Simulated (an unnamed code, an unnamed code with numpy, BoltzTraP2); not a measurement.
## Na3SF (invented, antiperovskite type): deformation potentials from strained cells

Aim: how do the band edges of Na3SF (invented, antiperovskite type) move and split under small strains? The cell was relaxed beforehand at this level; its volume lies 27.6 % under that of the starting entry.

Calculated with the unnamed code; DFT PBEsol, scalar-relativistic, plane waves, PAW.

This is a report of a sequence of runs, with most program output left out.

## (1) Starting point

It takes space group Pm-3m (No. 221, cubic). Conventional cell: a = 5.136 Å, b = 5.136 Å, c = 5.136 Å, α = 90.00°, β = 90.00°, γ = 90.00°. Nearest to F lie 12 Na at 3.63 Å. Nearest to S lie 6 Na at 2.57 Å. Nearest to Na lie 2 S at 2.57 Å. Farther neighbours and most contacts between anions are not listed.

## (2) Tighter thresholds

The runs that follow take small differences, which need a base closer to rest than an ordinary relaxation gives.

The input, input.yaml:

```yaml
crystal:
  lattice:
    - [5.1356869555, 0.0, 0.0]
    - [0.0, 5.1356869555, 0.0]
    - [0.0, 0.0, 5.1356869555]
  atoms:
    - { symbol: F, position: [0.0, 0.0, 0.0] }
    - { symbol: S, position: [0.5, 0.5, 0.5] }
    - { symbol: Na, position: [0.5, 0.5, 0.0] }
    - { symbol: Na, position: [0.5, 0.0, 0.5] }
    - { symbol: Na, position: [0.0, 0.5, 0.5] }
kpoints:
  mp_grid: { grid: [6, 6, 6] }
hamiltonian:
  xc: pbesol
scf:
  occupations: { method: fixed }
output:
  forces: true
  stress: true
  eigenvalues: true
relax:
  adjacent_minimum: "off"
  f_tol: 0.001
  max_steps: 60
  cell: { stress_tol: 0.01 }
```

Launch:

```bash
> dft run input.yaml --threads 4 --pin off --max-ram 9216MiB --backend cpu --events-out ev --progress --plain --runs-dir out
```

The job ended after 2 s (4 threads of Arm Neoverse V2, shared host; peak memory 0.43 GiB).

Little changed from the start: no atom moved by 0.005 Å and no cell edge by 0.1 %.

Numbers from this step:

| Property | Result |
| --- | --- |
| free energy | -6116.4552 eV |
| pressure | -0.007509 GPa |
| energy per atom | -1223.2910 eV |
| volume per atom | 27.09 Å³ |
| VBM k | 0, 0, 0 |
| CBM k | 0, 0, 0 |
| gap on the ground-state mesh | 2.649 eV |
| direct gap on the ground-state mesh | 2.649 eV |

## (3) Curvature at the band edges

Central differences along 13 directions give the curvature at each extremum. Two step lengths are used, which the caption names.

input.yaml, the sections that differ from step 2:

```yaml
scf:
  occupations: { method: gaussian, width: 0.01 }
  n_extra_bands: 11
output:
  eigenvalues: true
  eigenstates:
    kpoints:
      - [0.0, 0.0, 0.0]
      - [0.00653896, 0.0, 0.0]
      - [0.0, 0.00653896, 0.0]
      - [0.0, 0.0, 0.00653896]
      - [0.004623743, 0.004623743, 0.0]
      - [0.004623743, -0.004623743, 0.0]
      - [0.004623743, 0.0, 0.004623743]
      - [0.004623743, 0.0, -0.004623743]
      [... 98 more points cut here ...]
checkpoint:
  read: start.run
  write: ck
  compress: false
  write_wavefunctions: false
  write_every: 100000
# crystal, kpoints, hamiltonian: as in step 2
# relax: removed
```

Elapsed: 3.6 s, on 4 threads; peak memory 0.47 GiB.

This step gave:

* free energy: -6116.4556 eV
* energy per atom: -1223.2911 eV
* gap: 2.650 eV
* gap on the ground-state mesh: 2.650 eV
* direct gap on the ground-state mesh: 2.650 eV
* least direct gap at the extrema: 2.650 eV

Principal masses from central differences at 0.008 and 0.03 1/Å; none where several bands meet, where no mass tensor could be fitted or where the gap at the point is too small for a parabola. Band extrema:

| band | point | k1 | k2 | k3 | valleys in the zone | degeneracy | E - E_VBM (eV) | direct gap there (eV) | m1 (m_e) | m2 (m_e) | m3 (m_e) | DOS mass of one valley (m_e) | conductivity mass (m_e) | non-parabolicity (1/eV) |
| --- | --- | --- | --- | --- | --- | --- | --- | --- | --- | --- | --- | --- | --- | --- |
| conduction | Γ | 0 | 0 | 0 | 1 | 1 | 2.65 | 2.65 | 0.443 | 0.443 | 0.443 | 0.443 | 0.443 | - |
| valence | Γ | 0 | 0 | 0 | 1 | 3 | 0 | 2.65 | - | - | - | - | - | - |

The refined gap is 2.650 eV, within a few meV of the value on the ground-state mesh. The valence top is threefold here, which spin–orbit coupling would split.

## (4) Strained cell: uniform, +0.5 %

Uniform scaling of the cell gives the volume potentials and the stiffness against it.

The cell differs from the one that the last finished run ended in (a 5.136 → 5.161 Å, b 5.136 → 5.161 Å, c 5.136 → 5.161 Å).

The input, input.yaml:

```yaml
crystal:
  lattice:
    - [5.1613653903, 0.0, 0.0]
    - [0.0, 5.1613653903, 0.0]
    - [0.0, 0.0, 5.1613653903]
  atoms:
    - { symbol: F, position: [0.0, 0.0, 0.0] }
    - { symbol: S, position: [0.5, 0.5, 0.5] }
    - { symbol: Na, position: [0.5, 0.5, 0.0] }
    - { symbol: Na, position: [0.5, 0.0, 0.5] }
    - { symbol: Na, position: [0.0, 0.5, 0.5] }
kpoints:
  mp_grid: { grid: [4, 4, 4] }
hamiltonian:
  xc: pbesol
scf:
  occupations: { method: gaussian, width: 0.01 }
  n_extra_bands: 9
output:
  forces: true
  stress: true
  eigenvalues: true
  eigenstates: { kpoints: [[0.0, 0.0, 0.0], [0.0, 0.0, 0.0]] }
  write_potential: true
  volumetric_format: npy
```

The job ended after 0.85 s (4 threads; peak memory 0.38 GiB; 2.8 s of CPU time).

A gap read on the k-mesh alone can miss the band edges.

From the run's Fermi level; bands 1 to 20 are filled. Levels at the listed points:

```csv
k1,k2,k3,band 18 (eV),band 19 (eV),band 20 (eV),band 21 (eV),band 22 (eV),band 23 (eV)
0,0,0,-1.311,-1.311,-1.311,1.311,4.908,4.908
0,0,0,-1.311,-1.311,-1.311,1.311,4.908,4.908
```

The pressure is -0.30 GPa.

## (5) Strained cell: uniform, -0.5 %

The same strain reversed: the difference of the two runs gives the linear term.

The cell differs from the one that the last finished run ended in (a 5.161 → 5.110 Å, b 5.161 → 5.110 Å, c 5.161 → 5.110 Å).

Edit input.yaml of step 4 so:

```diff
@@ -2,5 +2,5 @@
   lattice:
-    - [5.1613653903, 0.0, 0.0]
-    - [0.0, 5.1613653903, 0.0]
-    - [0.0, 0.0, 5.1613653903]
+    - [5.1100085207, 0.0, 0.0]
+    - [0.0, 5.1100085207, 0.0]
+    - [0.0, 0.0, 5.1100085207]
   atoms:
```

Wall time 0.87 s (4 threads); peak memory 0.38 GiB.

From the run's Fermi level; bands 1 to 20 are filled. Levels at the listed points:

| k1 | k2 | k3 | band 18 (eV) | band 19 (eV) | band 20 (eV) | band 21 (eV) | band 22 (eV) | band 23 (eV) |
| --- | --- | --- | --- | --- | --- | --- | --- | --- |
| 0 | 0 | 0 | -1.338 | -1.338 | -1.338 | 1.338 | 4.978 | 4.978 |
| 0 | 0 | 0 | -1.338 | -1.338 | -1.338 | 1.338 | 4.978 | 4.978 |

The pressure is 0.30 GPa.

The run ends at a pressure of 0.30 GPa.

## (6) Strained cell: along z, +0.5 %

A stretch along z lowers the symmetry: it can split degenerate edges and shift valleys on the z axis against those on x and y.

The cell differs from the one that the last finished run ended in (a 5.110 → 5.136 Å, b 5.110 → 5.136 Å, c 5.110 → 5.161 Å).

Edit input.yaml of step 5 so:

```diff
@@ -2,5 +2,5 @@
   lattice:
-    - [5.1100085207, 0.0, 0.0]
-    - [0.0, 5.1100085207, 0.0]
-    - [0.0, 0.0, 5.1100085207]
+    - [5.1356869555, 0.0, 0.0]
+    - [0.0, 5.1356869555, 0.0]
+    - [0.0, 0.0, 5.1613653903]
   atoms:
```

The job ended after 1.2 s (4 threads; peak memory 0.41 GiB; 4.2 s of CPU time).

From the run's Fermi level; bands 1 to 20 are filled. Levels at the listed points:

```
k1  k2  k3  band 18 (eV)  band 19 (eV)  band 20 (eV)  band 21 (eV)  band 22 (eV)  band 23 (eV)
 0   0   0        -1.321         -1.32         -1.32          1.32         4.909         4.953
 0   0   0        -1.321         -1.32         -1.32          1.32         4.909         4.953
```

At this level the gap is 2.64 eV on the k-mesh of the self-consistent run, which can miss the band edges.

## (7) Strained cell: along z, -0.5 %

The cell differs from the one that the last finished run ended in (c 5.161 → 5.110 Å).

Edit input.yaml of step 6 so:

```diff
@@ -4,3 +4,3 @@
     - [0.0, 5.1356869555, 0.0]
-    - [0.0, 0.0, 5.1613653903]
+    - [0.0, 0.0, 5.1100085207]
   atoms:
```

Run time: 1.3 s. Hardware: 4 threads; peak memory 0.42 GiB.

From the run's Fermi level; bands 1 to 20 are filled. Levels at the listed points:

| k1 | k2 | k3 | band 18 (eV) | band 19 (eV) | band 20 (eV) | band 21 (eV) | band 22 (eV) | band 23 (eV) |
| --- | --- | --- | --- | --- | --- | --- | --- | --- |
| 0 | 0 | 0 | -1.33 | -1.33 | -1.329 | 1.329 | 4.931 | 4.977 |
| 0 | 0 | 0 | -1.33 | -1.33 | -1.329 | 1.329 | 4.931 | 4.977 |

The run ends at a pressure of 0.10 GPa.

## (8) Strained cell: shear along [111], +0.5 %

A shear along [111] gives the trigonal potential and C44.

The cell differs from the one that the last finished run ended in (c 5.110 → 5.136 Å, α 90.0 → 89.4°, β 90.0 → 89.4°, γ 90.0 → 89.4°).

Edit input.yaml of step 7 so:

```diff
@@ -2,5 +2,5 @@
   lattice:
-    - [5.1356869555, 0.0, 0.0]
-    - [0.0, 5.1356869555, 0.0]
-    - [0.0, 0.0, 5.1100085207]
+    - [5.1356869555, 0.0256784348, 0.0256784348]
+    - [0.0256784348, 5.1356869555, 0.0256784348]
+    - [0.0256784348, 0.0256784348, 5.1356869555]
   atoms:
```

Run time: 1 s. Hardware: 4 threads; peak memory 0.39 GiB; 3.3 s of CPU time.

From the run's Fermi level; bands 1 to 20 are filled. Levels at the listed points:

```
k1  k2  k3  band 18 (eV)  band 19 (eV)  band 20 (eV)  band 21 (eV)  band 22 (eV)  band 23 (eV)
 0   0   0        -1.346         -1.32         -1.32          1.32         4.939         4.939
 0   0   0        -1.346         -1.32         -1.32          1.32         4.939         4.939
```

The run ends at a pressure of -0.01 GPa.

## (9) Strained cell: shear along [111], -0.5 %

The cell differs from the one that the last finished run ended in (α 89.4 → 90.6°, β 89.4 → 90.6°, γ 89.4 → 90.6°).

Edit input.yaml of step 8 so:

```diff
@@ -2,5 +2,5 @@
   lattice:
-    - [5.1356869555, 0.0256784348, 0.0256784348]
-    - [0.0256784348, 5.1356869555, 0.0256784348]
-    - [0.0256784348, 0.0256784348, 5.1356869555]
+    - [5.1356869555, -0.0256784348, -0.0256784348]
+    - [-0.0256784348, 5.1356869555, -0.0256784348]
+    - [-0.0256784348, -0.0256784348, 5.1356869555]
   atoms:
```

Run time: 1 s. Hardware: 4 threads; peak memory 0.39 GiB; 3.4 s of CPU time.

From the run's Fermi level; bands 1 to 20 are filled. Levels at the listed points:

```
k1  k2  k3  band 18 (eV)  band 19 (eV)  band 20 (eV)  band 21 (eV)  band 22 (eV)  band 23 (eV)
 0   0   0        -1.343        -1.343        -1.315         1.315         4.934         4.934
 0   0   0        -1.343        -1.343        -1.315         1.315         4.934         4.934
```

The run ends at a pressure of -0.01 GPa.

## (10) Deformation potentials

Levels of different cells share no zero. Differences between bands need none; single edges are taken against the potential at the nuclei and a deep semicore band.

This step: DFT PBEsol, scalar-relativistic, plane waves, PAW (unnamed code with numpy post-processing).

Numbers from this step:

```
bulk modulus                            : 19.9 GPa
conduction volume potential             : 0.941 eV, from the deepest semicore band
valence volume potential                : 2.727 eV, from the deepest semicore band
C11                                     : 54.4 GPa
C12                                     : 2.7 GPa
C44                                     : 4.4 GPa
shear deformation potential b           : -0.089 eV (Bir-Pikus, valence band at Γ)
shear deformation potential d           : -1.021 eV (Bir-Pikus, valence band at Γ)
effective acoustic potentials           : 0.94, 2.99 eV, electrons and holes, as the scattering model takes them: the volume part, with a shear part where a uniaxial potential or b and d were obtained; below cubic symmetry the r.m.s. over the strain directions that were run, each counted once
volume deformation potential of the gap : -1.786 eV, dE_gap/dlnV
pressure coefficient of the gap         : 89.7 meV/GPa
```

Central differences at +-0.005; hydro per unit volume strain; trig: xy = yz = xz; mean over a degenerate set; potential at the nuclei: smooth potential under a Gaussian of 0.2 Å, mean over atoms; neither reference gives absolute potentials. Deformation, by row:

```
strain        band  point  kx (Å⁻¹)  ky (Å⁻¹)  kz (Å⁻¹)  dE/d(strain), from the electrostatic potential at the nuclei (eV)  the same from the deepest semicore band (eV)  lowest branch less the mean (eV)  highest branch less the mean (eV)
 hydro  conduction      Γ         0         0         0                                                             -0.058                                         0.941                                 -                                  -
 hydro     valence      Γ         0         0         0                                                              1.728                                         2.727                                 0                                  0
    zz  conduction      Γ         0         0         0                                                             -0.054                                          1.55                                 -                                  -
    zz     valence      Γ         0         0         0                                                              1.738                                         3.342                            -0.178                              0.089
  trig  conduction      Γ         0         0         0                                                                  0                                         0.001                                 -                                  -
  trig     valence      Γ         0         0         0                                                              0.008                                         0.008                            -3.538                              1.769
```

One per cent more volume, by uniform scaling, moves the gap of 2.65 eV by -18 meV.

## (11) Results

| Property | Result |
| --- | --- |
| bulk modulus | 19.9 GPa |
| conduction volume potential | 0.941 eV, from the deepest semicore band |
| valence volume potential | 2.727 eV, from the deepest semicore band |
| C11 | 54.4 GPa |
| C12 | 2.7 GPa |
| C44 | 4.4 GPa |
| shear deformation potential b | -0.089 eV (Bir-Pikus, valence band at Γ) |
| shear deformation potential d | -1.021 eV (Bir-Pikus, valence band at Γ) |
| effective acoustic potentials | 0.94, 2.99 eV, electrons and holes, as the scattering model takes them: the volume part, with a shear part where a uniaxial potential or b and d were obtained; below cubic symmetry the r.m.s. over the strain directions that were run, each counted once |
| volume deformation potential of the gap | -1.786 eV, dE_gap/dlnV |
| pressure coefficient of the gap | 89.7 meV/GPa |

**Reading.** The gap changes by -1.79 eV per unit of uniform volume strain, and by 90 meV per GPa of hydrostatic pressure. Uniform shrinking of the cell opens the gap. Differences between bands need no reference. Shifts of a single edge depend on the reference, and neither one used here is absolute. The structure was built on a prototype and is not known to exist; its stability against other structures was not tested. A zone-centre mode is imaginary: this structure is unstable and would distort. Without spin–orbit coupling the valence top is threefold; the coupling would split off one band and change the heavy-hole masses. Heavy hole masses rest on level differences of a few meV, which the changing plane-wave count disturbs at this cutoff; they can be off by a quarter.

[Launcher and loader lines and one remark on files are left out of these logs.]

[Logs are printed without paths, hosts, clocks, repeated set-up lines and the standing remarks that a program may print on its own settings, such as how far it seeks lower states.]

[Hosts, paths, dates, database ids (printed as entryN), source tags and the programs' standing remarks are cut or masked in the printed files.]
